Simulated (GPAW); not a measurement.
# Polarising In2Te2 monolayer with a field along the normal

The dipole of the cell at several fields, atoms fixed. What does the strongest field give, and what length does the slope stand for?

Set-up. GPAW 26.7.0, plane waves (400 eV), PAW setups, PBE, 9×9 mesh, a dipole layer in the vacuum; geometry relaxed without an applied field with GPAW. The cell's area is 16.51 Å², and e/ε0 = 180.95 V Å.

Results, with one row withheld:

```
field (V/Å)  dipole (e Å)
       −0.2       −0.1439
       −0.1       −0.0719
      −0.05       −0.0360
       0.05        0.0360
        0.1        0.0719
        0.2        0.1439
        0.3             ?
```

**Question.** What is the dipole at 0.3 V/Å?

**Working.** A line through the 6 points has the slope α = 0.719 e Å per V/Å and the intercept p₀ = 0.0000 e Å (r.m.s. residual 3.1e−05). At 0.3 V/Å it gives p = 0.0000 + 0.719 × 0.3 = 0.2158 e Å; the run gives 0.2159 e Å, so the response stays linear to 0.0 % of the induced part. Dividing by ε0 and the area: α/(ε0 A) = 0.719 × 180.95 / 16.51 = 7.89 Å, against 5.58 Å between the outer nuclei. For a gapped layer this length is t(1 − 1/ε), so it fixes ε only once a thickness t is chosen.

**Limits.** This is the electronic response alone; ions that move would add to it in polar layers. No run was spin-polarised, so magnetic states weren't tested. Spin-orbit coupling is left out, which matters for the heavier atoms here.

Measured cost of this study's runs, whether or not they are used above (GPAW, PBE, InTe, 4 atoms, k-mesh 9×9), all on 1 thread of Arm Neoverse V2, shared host:

| run | cutoff | runs | wall time |
| --- | --- | --- | --- |
| relaxation | 600 eV | 1 | 11 min |
| whole script | 400 eV | 8 | 46 s to 2.7 min each |

[Logs are printed without paths, hosts, clocks, repeated set-up lines and the standing remarks that a program may print on its own settings, such as how far it seeks lower states.]
